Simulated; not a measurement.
# HCOO on Ti(0001), hcp start, 2x2 cell: photoemission fingerprints, part 2 of 5

Wanted: core-level shifts and unfolded surface bands for HCOO on Ti(0001), hcp start, 2x2 cell.

DFT, PBE, plane-wave PAW, default files, scalar-relativistic.

So far, work function, lower face (eV): step 2 (the clean face) 4.48.

### Step 3. Relaxation

System of this step: Ti16HCO2. The cell holds 20 atoms: 1 H, 1 C, 2 O and 16 Ti. Cell: a = 5.880 Å, b = 5.880 Å, c = 25.005 Å, α = 90.0°, β = 90.0°, γ = 60.0°. It derives from Ti. How the cell was made: adsorbate; added: HCOO; site: hcp; coverage 0.25 monolayer; cell: 2x2; on one face. Regions: ad, 4 atoms (1 H, 1 C and 2 O); L1, 4 atoms (4 Ti); L2, 4 atoms (4 Ti); L3, 4 atoms (4 Ti); rest, 4 atoms (4 Ti). Vacuum lies along c.

The cut or typed positions aren't at rest, and spectra shift with geometry, so the relaxation comes first. 8 atoms are held to stand for the bulk. A dipole correction cancels the field between unlike faces.

File input.yaml:

```yaml
crystal:
  lattice:
    - [5.88, 0.0, 0.0]
    - [2.94, 5.0922293743, 0.0]
    - [0.0, 0.0, 25.005]
  atoms:
    - { symbol: H, position: [0.33540752, 0.333333333, 0.700059988] }
    - { symbol: C, position: [0.336333883, 0.333333333, 0.656068786] }
    - { symbol: O, position: [0.14535374, 0.333333333, 0.632873425] }
    - { symbol: O, position: [0.524833661, 0.333333333, 0.632873425] }
    - { symbol: Ti, position: [0.0, 0.0, 0.578884223] }
    - { symbol: Ti, position: [0.5, 0.0, 0.578884223] }
    - { symbol: Ti, position: [0.0, 0.5, 0.578884223] }
    - { symbol: Ti, position: [0.5, 0.5, 0.578884223] }
    - { symbol: Ti, position: [0.833333333, 0.333333333, 0.485902819] }
    - { symbol: Ti, position: [0.333333333, 0.333333333, 0.485902819] }
    - { symbol: Ti, position: [0.833333333, 0.833333333, 0.485902819] }
    - { symbol: Ti, position: [0.333333333, 0.833333333, 0.485902819] }
    - { symbol: Ti, position: [0.0, 0.0, 0.392921416] }
    - { symbol: Ti, position: [0.5, 0.0, 0.392921416] }
    - { symbol: Ti, position: [0.0, 0.5, 0.392921416] }
    - { symbol: Ti, position: [0.5, 0.5, 0.392921416] }
    - { symbol: Ti, position: [0.833333333, 0.333333333, 0.299940012] }
    - { symbol: Ti, position: [0.333333333, 0.333333333, 0.299940012] }
    - { symbol: Ti, position: [0.833333333, 0.833333333, 0.299940012] }
    - { symbol: Ti, position: [0.333333333, 0.833333333, 0.299940012] }
kpoints:
  mp_grid: { grid: [6, 6, 1] }
scf:
  occupations: { method: fermi_dirac, width: 0.05 }
  n_extra_bands: 16
hamiltonian:
  xc: pbe
  pseudopotentials: { kind: paw }
output:
  forces: true
  write_potential: true
  volumetric_format: []
efield:
  axis: 3
  dipole_correction: true
relax:
  f_tol: 0.03
  max_steps: 45
  constraints: [{ sites: [12, 13, 14, 15, 16, 17, 18, 19] }]
```

The run is started by

```console
$ dft run input.yaml --threads 8 --pin off --max-ram 20480MiB --backend cpu --events-out ev --progress --plain --runs-dir out
```

Numbers of over 12 decimals in the logs are rounded to 6 here.

The program printed:

```text
[...]
Crystal: 20 atoms, lattice volume = 748.707 Å³
Basis set: ecut = 420 eV, 14567 PW (Γ), exchange–correlation on 80×80×360 points (8 copies of the dense FFT grid, shifted against one another)
Bands: 121, of which v1, the nominal top of the filled ones, is band 105 counted from 1 (104 counted from 0)
Symmetry: 1 space group operations
[...]
k-points: 20 of 36 (time reversal used)
[...]
SCF iter   1: F=—  HF=-41387.267419 eV  |F-HF|=—  |Δ(HF+E_count)|=         —  Δρ=1.14e-2  dr2=1.97e1  ethr=1.77e-3  p=0.302 e·Å  D=7.29e-2 V/Å  ΔV_dip=-1.82 eV  dr2_dipole=9.66e0  V_vac-E_F(+/−)=2.35/4.19 eV  ⟨swp⟩=9.7  Hψ=11623  notcnv=0
[...]
SCF iter   7: F=-41387.056938 eV  HF=-41387.056940 eV  |F-HF|=1.28e-6  |Δ(HF+E_count)|=   1.66e-5  Δρ=2.19e-5  dr2=6.15e-6  ethr=1.08e-8  p=0.252 e·Å  D=6.09e-2 V/Å  ΔV_dip=-1.52 eV  dr2_dipole=9.99e-8  V_vac-E_F(+/−)=2.96/4.48 eV  ⟨swp⟩=16.5  Hψ=24822  notcnv=0
WARN: efield: at this solve's end the planar-averaged density reaches 1.16e-5 e/Å³ inside the ramp window [0.9100, 0.0900] (bound 1e-5 e/Å³); the window's nearer edge stands 5.25 Å from this solve's nearest atom along the axis. Its work functions, free energy, forces, stress, dipole, levels and responses can be off, and this figure does not tell by how much. A short vacuum, a low `basis.ecutwfc` or `basis.ecutrho_ratio` and negative occupations (`scf.occupations.method`) can put density there. See the manual's quickstart, § The vacuum guard
SCF 1 converged in 7 iterations: F = -41387.056938 eV  dr2 = 6.15e-6
[...]
relax step   1: F+E_penalty+E_count = -41387.05693842 eV  Δ(F+E_penalty+E_count) = +0.000e0 eV  max|allowed force component| = 7.682e0 eV/Å  Δτ_max = 0.0000 Å  (7 SCF iters, dr2 threshold 2.25e-5 eV, accepted)
[...]
SCF iter   1: F=—  HF=-41389.539778 eV  |F-HF|=—  |Δ(HF+E_count)|=         —  Δρ=1.34e-2  dr2=6.93e0  ethr=3.10e-3  p=0.252 e·Å  D=6.09e-2 V/Å  ΔV_dip=-1.52 eV  dr2_dipole=1.88e0  V_vac-E_F(+/−)=2.98/4.50 eV  ⟨swp⟩=5.6  Hψ=6030  notcnv=0
[...]
SCF iter   6: F=-41389.225689 eV  HF=-41389.225707 eV  |F-HF|=1.76e-5  |Δ(HF+E_count)|=   2.63e-5  Δρ=5.64e-5  dr2=3.85e-5  ethr=4.78e-8  p=0.225 e·Å  D=5.43e-2 V/Å  ΔV_dip=-1.36 eV  dr2_dipole=1.63e-7  V_vac-E_F(+/−)=3.13/4.49 eV  ⟨swp⟩=15.0  Hψ=26127  notcnv=0
[...]
SCF 2 converged in 6 iterations: F = -41389.225689 eV  dr2 = 3.85e-5
[...]
relax step   2: F+E_penalty+E_count = -41389.22568945 eV  Δ(F+E_penalty+E_count) = -2.169e0 eV  max|allowed force component| = 3.508e0 eV/Å  Δτ_max = 0.1958 Å  (6 SCF iters, dr2 threshold 1.00e-4 eV, accepted)
[...]
SCF iter   6: F=-41390.248978 eV  HF=-41390.248990 eV  |F-HF|=1.21e-5  |Δ(HF+E_count)|=   1.56e-5  Δρ=3.28e-5  dr2=1.89e-5  ethr=4.78e-8  p=0.176 e·Å  D=4.25e-2 V/Å  ΔV_dip=-1.06 eV  dr2_dipole=2.47e-6  V_vac-E_F(+/−)=3.42/4.49 eV  ⟨swp⟩=13.6  Hψ=23361  notcnv=0
[...]
SCF 3 converged in 6 iterations: F = -41390.248978 eV  dr2 = 1.89e-5
  Residual-converged pass: ⟨swp⟩=1.1  Hψ=2502  notcnv=0  max |occ|·‖R‖ = 7.0e-9 eV (tolerance 1.0e-8 eV)  dr2=1.89e-5  dr2_onsite=4.82e-7  max |Δocc| = 4.8e-11
[...]
relax step   3: F+E_penalty+E_count = -41390.24897828 eV  Δ(F+E_penalty+E_count) = -1.023e0 eV  max|allowed force component| = 1.423e0 eV/Å  Δτ_max = 0.1944 Å  (6 SCF iters, dr2 threshold 1.00e-4 eV, accepted)
[... from here on, the SCF cycles and remarks between the steps are left out ...]
relax step   4: F+E_penalty+E_count = -41390.74731069 eV  Δ(F+E_penalty+E_count) = -4.983e-1 eV  max|allowed force component| = 8.940e-1 eV/Å  Δτ_max = 0.1947 Å  (6 SCF iters, dr2 threshold 1.00e-4 eV, accepted)
relax step   5: F+E_penalty+E_count = -41391.02637032 eV  Δ(F+E_penalty+E_count) = -2.791e-1 eV  max|allowed force component| = 5.362e-1 eV/Å  Δτ_max = 0.1951 Å  (5 SCF iters, dr2 threshold 1.00e-4 eV, accepted)
relax step   6: F+E_penalty+E_count = -41391.21431395 eV  Δ(F+E_penalty+E_count) = -1.879e-1 eV  max|allowed force component| = 7.984e-1 eV/Å  Δτ_max = 0.2000 Å  (6 SCF iters, dr2 threshold 1.00e-4 eV, accepted)
relax step   7: F+E_penalty+E_count = -41391.34475823 eV  Δ(F+E_penalty+E_count) = -1.304e-1 eV  max|allowed force component| = 2.080e-1 eV/Å  Δτ_max = 0.1987 Å  (6 SCF iters, dr2 threshold 1.00e-4 eV, accepted)
relax step   8: F+E_penalty+E_count = -41391.40025560 eV  Δ(F+E_penalty+E_count) = -5.550e-2 eV  max|allowed force component| = 1.500e-1 eV/Å  Δτ_max = 0.2000 Å  (7 SCF iters, dr2 threshold 2.94e-6 eV, accepted)
relax step   9: F+E_penalty+E_count = -41391.42213067 eV  Δ(F+E_penalty+E_count) = -2.188e-2 eV  max|allowed force component| = 1.178e-1 eV/Å  Δτ_max = 0.1947 Å  (7 SCF iters, dr2 threshold 1.53e-6 eV, accepted)
relax step  10: F+E_penalty+E_count = -41391.42644565 eV  Δ(F+E_penalty+E_count) = -4.315e-3 eV  max|allowed force component| = 1.253e-1 eV/Å  Δτ_max = 0.1299 Å  (6 SCF iters, dr2 threshold 7.22e-6 eV, accepted)
relax step  11: F+E_penalty+E_count = -41391.43017477 eV  Δ(F+E_penalty+E_count) = -3.729e-3 eV  max|allowed force component| = 5.712e-2 eV/Å  Δτ_max = 0.0371 Å  (6 SCF iters, dr2 threshold 9.69e-6 eV, accepted)
SCF iter   1: F=—  HF=-41391.431158 eV  |F-HF|=—  |Δ(HF+E_count)|=         —  Δρ=6.81e-4  dr2=2.96e-3  ethr=2.57e-5  p=0.181 e·Å  D=4.37e-2 V/Å  ΔV_dip=-1.09 eV  dr2_dipole=1.28e-4  V_vac-E_F(+/−)=3.37/4.46 eV  ⟨swp⟩=2.0  Hψ=4100  notcnv=0
[...]
SCF iter   7: F=-41391.430784 eV  HF=-41391.430784 eV  |F-HF|=1.39e-8  |Δ(HF+E_count)|=   9.35e-8  Δρ=1.15e-6  dr2=1.35e-8  ethr=4.78e-11  p=0.181 e·Å  D=4.36e-2 V/Å  ΔV_dip=-1.09 eV  dr2_dipole=4.57e-10  V_vac-E_F(+/−)=3.37/4.46 eV  ⟨swp⟩=12.1  Hψ=17052  notcnv=0
SCF 12 converged in 7 iterations: F = -41391.430784 eV  dr2 = 1.35e-8
relax step  12: F+E_penalty+E_count = -41391.43078369 eV  Δ(F+E_penalty+E_count) = -6.089e-4 eV  max|allowed force component| = 2.933e-2 eV/Å  Δτ_max = 0.0134 Å  (7 SCF iters, accepted)
NSCF: frozen V_eff on 20 k-points
[...]
SCF converged after 7 iterations
Free energy (F): -41391.430784 eV
[...]
Internal energy: -41391.186120 eV  (E = F + TS)
E sigma→0 (E₀):  -41391.308452 eV
Entropy (-TS):   -0.244663 eV (-12.233 meV/atom)
Fermi energy:    3.030596 eV
Dipole field:    D = 0.043620 V/Å  (p = 0.180481 e·Å, saw-weighted, corrected)
Work function:   Φ+ = 3.3713 eV   Φ− = 4.4618 eV
[...]
--- Forces (eV/Å), atoms counted from 1 ---
  atom   1  H     -0.00298807    -0.00822744     0.00453597
  atom   2  C     -0.01103707     0.00880218     0.01144527
  atom   3  O     -0.01495236    -0.00460453    -0.01908083
  atom   4  O      0.02933325     0.00019294    -0.01193594
  atom   5  Ti    -0.00300686    -0.00771023    -0.00461917
  atom   6  Ti     0.00815784     0.01568495     0.00671619
  atom   7  Ti    -0.00184704    -0.00764634     0.00449471
  atom   8  Ti    -0.00482868    -0.00623864     0.00330396
  atom   9  Ti     0.00088108     0.00898655    -0.00730382
  atom  10  Ti     0.00029812    -0.00503767     0.00243471
  atom  11  Ti    -0.00202100    -0.00079280     0.00676489
  atom  12  Ti     0.00046034     0.00065553    -0.00025341
  atom  13  Ti    -0.00236869     0.13738526    -0.44437807
  atom  14  Ti     0.00170936    -0.07027619    -0.51162249
  atom  15  Ti    -0.01759575    -0.03781880    -0.62798402
  atom  16  Ti     0.01801706    -0.04217065    -0.63155055
  atom  17  Ti     0.00050598     0.01954155     0.61222758
  atom  18  Ti     0.00030932    -0.02388002     0.52076785
  atom  19  Ti    -0.03720784     0.01155070     0.54222683
  atom  20  Ti     0.03814648     0.01159638     0.54382272
  max |Σ_I F_I| component: 3.45e-5 eV/Å
--- Band table (eV; the first three rows and the last of 20) ---
  k-point 0: bands = [... 101 lower, 3.2241, 3.2260, 3.3595, 3.4518, 3.4909, 3.5862, 3.6171, 3.7167, ... 12 higher]
  k-point 1: bands = [... 101 lower, 3.1665, 3.1863, 3.2153, 3.2891, 3.3588, 3.4755, 3.4791, 3.5725, ... 12 higher]
  k-point 2: bands = [... 101 lower, 2.9107, 2.9827, 3.0139, 3.0662, 3.1010, 3.1714, 3.2090, 3.2530, ... 12 higher]
  k-point 19: bands = [... 101 lower, 2.7232, 2.7417, 2.8075, 2.8853, 2.9584, 3.0281, 3.0618, 3.1714, ... 12 higher]
--- Relaxed structure (12 steps of the walk, 12 accepted, 0 SCFs on fresh bases) ---
  F+E_penalty+E_count = -41391.43078369 eV   max|allowed force component| = 2.933e-2 eV/Å
  atoms:
    - { symbol: H, position: [0.470987, 0.062715, 0.695403] }
    - { symbol: C, position: [0.455689, 0.091949, 0.652194] }
    - { symbol: O, position: [0.193216, 0.218794, 0.631541] }
    - { symbol: O, position: [0.591784, 0.217742, 0.631220] }
    - { symbol: Ti, position: [-0.00747845, 0.014530, 0.585464] }
    - { symbol: Ti, position: [0.502333, -0.00543152, 0.574243] }
    - { symbol: Ti, position: [0.010452, 0.513823, 0.577969] }
    - { symbol: Ti, position: [0.476826, 0.513878, 0.577815] }
    - { symbol: Ti, position: [0.829993, 0.341289, 0.494104] }
    - { symbol: Ti, position: [0.333125, 0.334390, 0.485126] }
    - { symbol: Ti, position: [0.842586, 0.839813, 0.488021] }
    - { symbol: Ti, position: [0.318246, 0.839690, 0.487999] }
    - { symbol: Ti, position: [0.0, 0.0, 0.392921] }
    - { symbol: Ti, position: [0.5, 0.0, 0.392921] }
    - { symbol: Ti, position: [2.7755575615628914e-17, 0.500000, 0.392921] }
    - { symbol: Ti, position: [0.5, 0.500000, 0.392921] }
    - { symbol: Ti, position: [0.833333, 0.333333, 0.299940] }
    - { symbol: Ti, position: [0.333333333, 0.333333, 0.299940] }
    - { symbol: Ti, position: [0.833333, 0.833333333, 0.299940] }
    - { symbol: Ti, position: [0.333333, 0.833333333, 0.299940] }
```

It took 6.5 min on 8 threads of Arm Neoverse V1, shared host; peak memory 3.9 GiB.

This run has no spin polarisation although its electron count is odd.

Relaxation path:

```csv
step,energy less that of the first step (eV),largest force component (eV/Å)
1,0.0000,7.6822
2,-2.1688,3.5084
3,-3.1920,1.4232
4,-3.6904,0.8940
5,-3.9694,0.5362
6,-4.1574,0.7984
7,-4.2878,0.2080
8,-4.3433,0.1500
9,-4.3652,0.1178
10,-4.3695,0.1253
11,-4.3732,0.0571
12,-4.3738,0.0293
```

The atoms that moved most (Å):

```csv
atom,dx,dy,dz,length
H1,0.002,-1.378,-0.116,1.383
C2,-0.008,-1.229,-0.097,1.233
O4,0.054,-0.589,-0.041,0.593
O3,-0.055,-0.583,-0.033,0.587
Ti9,0.004,0.041,0.205,0.209
Ti5,-0.001,0.074,0.165,0.180
Ti7,0.102,0.070,-0.023,0.126
Ti8,-0.095,0.071,-0.027,0.122
```

Numbers from this step:

* free energy: -41391.4308 eV
* energy at zero smearing: -41391.3085 eV
* smearing term TS: 0.2447 eV
* Fermi energy: 3.031 eV
* symmetry operations: 1
* work function, upper face: 3.371 eV
* work function, lower face: 4.462 eV

The relaxation ends 219 meV an atom lower, with a largest force component of 0.029 eV/Å on the free atoms. For the work function, lower face, step 2 gave 4.48 eV; this run, with 20 atoms, gives 4.46 eV.

### Step 4. Layer-resolved bands, DOS and potential

The main run: bands along the zone's path, each state's share in the top and middle regions, the DOS and the planar potential. The cell holds 4 small cells, so the bands are unfolded.

File input.yaml:

```yaml
crystal:
  lattice:
    - [5.88, 0.0, 0.0]
    - [2.94, 5.0922293743, 0.0]
    - [0.0, 0.0, 25.005]
  atoms:
    - { symbol: H, position: [0.470987401, 0.0627147806, 0.6954031187] }
    - { symbol: C, position: [0.4556892983, 0.0919492464, 0.6521936803] }
    - { symbol: O, position: [0.1932155761, 0.218794423, 0.6315407137] }
    - { symbol: O, position: [0.591784241, 0.2177421175, 0.6312202103] }
    - { symbol: Ti, position: [-0.007478454, 0.0145303451, 0.5854640535] }
    - { symbol: Ti, position: [0.502332906, -0.005431522, 0.5742434622] }
    - { symbol: Ti, position: [0.0104523714, 0.513822972, 0.5779686834] }
    - { symbol: Ti, position: [0.4768260574, 0.5138778614, 0.5778150755] }
    - { symbol: Ti, position: [0.8299929129, 0.341288883, 0.4941039777] }
    - { symbol: Ti, position: [0.3331253898, 0.3343899782, 0.4851259517] }
    - { symbol: Ti, position: [0.8425857705, 0.8398126634, 0.488021016] }
    - { symbol: Ti, position: [0.3182459559, 0.8396896469, 0.4879993531] }
    - { symbol: Ti, position: [0.0, 0.0, 0.392921416] }
    - { symbol: Ti, position: [0.5, 0.0, 0.392921416] }
    - { symbol: Ti, position: [0.0, 0.5, 0.392921416] }
    - { symbol: Ti, position: [0.5, 0.5, 0.392921416] }
    - { symbol: Ti, position: [0.833333333, 0.333333333, 0.299940012] }
    - { symbol: Ti, position: [0.333333333, 0.333333333, 0.299940012] }
    - { symbol: Ti, position: [0.833333333, 0.833333333, 0.299940012] }
    - { symbol: Ti, position: [0.333333333, 0.833333333, 0.299940012] }
kpoints:
  mp_grid: { grid: [6, 6, 1] }
scf:
  occupations: { method: fermi_dirac, width: 0.05 }
  n_extra_bands: 21
hamiltonian:
  xc: pbe
  pseudopotentials: { kind: paw }
output:
  forces: true
  write_potential: true
  volumetric_format: []
  dos:
    projected:
      site_lists:
        adsorbate: [0, 1, 2, 3]
        layer_1: [4, 5, 6, 7]
        layer_2: [8, 9, 10, 11]
        layer_3: [12, 13, 14, 15]
        other_layers: [16, 17, 18, 19]
    de: 0.05
    e_range: [-30, 12]
    method: { smearing: { sigma: 0.15, scheme: gaussian } }
  eigenstates:
    kpoints:
      - [0.33333333, -0.33333333, 0.0]
      - [0.25, -0.375, 0.0]
      - [0.16666667, -0.41666667, 0.0]
      - [0.08333333, -0.45833333, 0.0]
      - [0.0, 0.5, 0.0]
      - [-0.08333333, 0.45833333, 0.0]
      # [... 29 more points ...]
      - [0.25, 0.5, 0.0]
      - [0.29166667, -0.41666667, 0.0]
    e_range: [-8.0, 4.0]
    unfold:
      supercell_matrix: [[2, 0, 0], [0, 2, 0], [0, 0, 1]]
      layers:
        axis: 3
        edges: [0.139972, 0.394147, 0.410609, 0.584734, 0.608341, 0.85537]
efield:
  axis: 3
  dipole_correction: true
```

The program printed:

```text
[...]
Crystal: 20 atoms, lattice volume = 748.707 Å³
Basis set: ecut = 420 eV, 14567 PW (Γ), exchange–correlation on 80×80×360 points (8 copies of the dense FFT grid, shifted against one another)
Bands: 126, of which v1, the nominal top of the filled ones, is band 105 counted from 1 (104 counted from 0)
Symmetry: 1 space group operations
[...]
k-points: 20 of 36 (time reversal used)
[...]
SCF iter   1: F=—  HF=-41391.831942 eV  |F-HF|=—  |Δ(HF+E_count)|=         —  Δρ=1.59e-2  dr2=4.04e1  ethr=1.77e-3  p=0.182 e·Å  D=4.41e-2 V/Å  ΔV_dip=-1.10 eV  dr2_dipole=1.82e1  V_vac-E_F(+/−)=3.12/4.23 eV  ⟨swp⟩=9.4  Hψ=11851  notcnv=0
[...]
SCF iter  10: F=-41391.430783 eV  HF=-41391.430783 eV  |F-HF|=6.14e-8  |Δ(HF+E_count)|=   2.35e-7  Δρ=2.08e-6  dr2=3.67e-8  ethr=4.78e-11  p=0.181 e·Å  D=4.36e-2 V/Å  ΔV_dip=-1.09 eV  dr2_dipole=8.10e-10  V_vac-E_F(+/−)=3.37/4.46 eV  ⟨swp⟩=14.8  Hψ=18076  notcnv=0
SCF 1 converged in 10 iterations: F = -41391.430783 eV  dr2 = 3.67e-8
[...]
efield: sawtooth ramp at fractional position 0.9477 (kept from the solve that this one continues, or follows in the run), width 0.1000; the density the first Hamiltonian is built on has a dipole p = 0.181 e·Å; the dipole correction subtracts the counter field D = 4.36e-2 V/Å, which shifts the + side's vacuum level by -1.09 eV against the − side's; the planar-averaged density in the ramp window peaks in size at 8.7e-6 e/Å³
[...]
SCF converged after 10 iterations
Free energy (F): -41391.430783 eV
[...]
Internal energy: -41391.186120 eV  (E = F + TS)
E sigma→0 (E₀):  -41391.308452 eV
Entropy (-TS):   -0.244662 eV (-12.233 meV/atom)
Fermi energy:    3.028095 eV
Dipole field:    D = 0.043609 V/Å  (p = 0.180439 e·Å, saw-weighted, corrected)
Work function:   Φ+ = 3.3713 eV   Φ− = 4.4616 eV
[...]
--- Forces (eV/Å), atoms counted from 1 ---
  atom   1  H     -0.00298498    -0.00821196     0.00448967
  atom   2  C     -0.01103638     0.00881741     0.01145291
  atom   3  O     -0.01495860    -0.00458833    -0.01909120
  atom   4  O      0.02933411     0.00020099    -0.01193366
  atom   5  Ti    -0.00299663    -0.00770198    -0.00464090
  atom   6  Ti     0.00814727     0.01572480     0.00674678
  atom   7  Ti    -0.00182469    -0.00768722     0.00448166
  atom   8  Ti    -0.00484664    -0.00627193     0.00328403
  atom   9  Ti     0.00087251     0.00901143    -0.00730867
  atom  10  Ti     0.00030530    -0.00502733     0.00243496
  atom  11  Ti    -0.00202228    -0.00079812     0.00672201
  atom  12  Ti     0.00046198     0.00064336    -0.00027731
  atom  13  Ti    -0.00237323     0.13739610    -0.44437533
  atom  14  Ti     0.00171379    -0.07027690    -0.51162783
  atom  15  Ti    -0.01760847    -0.03782185    -0.62797135
  atom  16  Ti     0.01802955    -0.04217909    -0.63154146
  atom  17  Ti     0.00050613     0.01952957     0.61226370
  atom  18  Ti     0.00030913    -0.02388418     0.52080062
  atom  19  Ti    -0.03720248     0.01155832     0.54226465
  atom  20  Ti     0.03814104     0.01160388     0.54385931
  max |Σ_I F_I| component: 3.70e-5 eV/Å
--- Band table (eV; the first three rows and the last of 20) ---
  k-point 0: bands = [... 101 lower, 3.2216, 3.2235, 3.3570, 3.4493, 3.4884, 3.5837, 3.6146, 3.7142, ... 17 higher]
  k-point 1: bands = [... 101 lower, 3.1640, 3.1838, 3.2128, 3.2866, 3.3563, 3.4730, 3.4766, 3.5700, ... 17 higher]
  k-point 2: bands = [... 101 lower, 2.9082, 2.9802, 3.0114, 3.0637, 3.0985, 3.1689, 3.2065, 3.2505, ... 17 higher]
  k-point 19: bands = [... 101 lower, 2.7207, 2.7392, 2.8050, 2.8828, 2.9559, 3.0256, 3.0593, 3.1689, ... 17 higher]
```

Wall time 2.7 min (8 threads); peak memory 5.8 GiB; 21 min of CPU time.

Reading the cycles: dr2 is the Hartree energy of the density residual (eV), the measure of convergence; HF is the Harris–Foulkes estimate of the energy, which meets the free energy F at convergence.

This step gave:

- Fermi energy: 3.028 eV
- share of occupied states in no projected shell: 0.0277 of the occupied states in the window
- DOS at the Fermi level: 29.27 states/eV/cell

A(k,E), total over k along the path and E. Zero: Fermi level.

Ten even steps from '0' (0.0 eV⁻¹) to '9' (11.6 eV⁻¹), each cell a mean:
```
111232223589998643334433333111
222222223455555432232222223322
544321124332223333222111123345
223333333211011233211000011222
333445421000000012222222222333
643322200000000000112222222356
344211111000000001112221223443
001211111100000111122223333200
000111001111011111001233320000
000001100100100110011100000000
000001010011111000101000000000
000000101000000001010000000000
000000010100000100100000000000
000000000011111001000000000000
000000001100000010000000000000
000000000110001100000000000000
000000000111111100000000000000
000000000000100000000000000000
000000000000000000000000000000
000000000000000000000000000000
000000000000000000000000000000
000000000000000000000000000000
```
Columns: k along the path (Å⁻¹) from 0 to 3.37; rows upwards: E (eV) from -7.7 to 0.981.

(Continued in part 3 of 5.)

[Logs are printed without paths, hosts, clocks, repeated set-up lines and the standing remarks that a program may print on its own settings, such as how far it seeks lower states.]

[Hosts, paths, dates, database ids (printed as entryN), source tags and the programs' standing remarks are cut or masked in the printed files.]

[Maps of the electrostatic potential energy from the program leave out the sawtooth potential of an applied field or a dipole correction, so their vacuum need not be flat; work functions include it.]
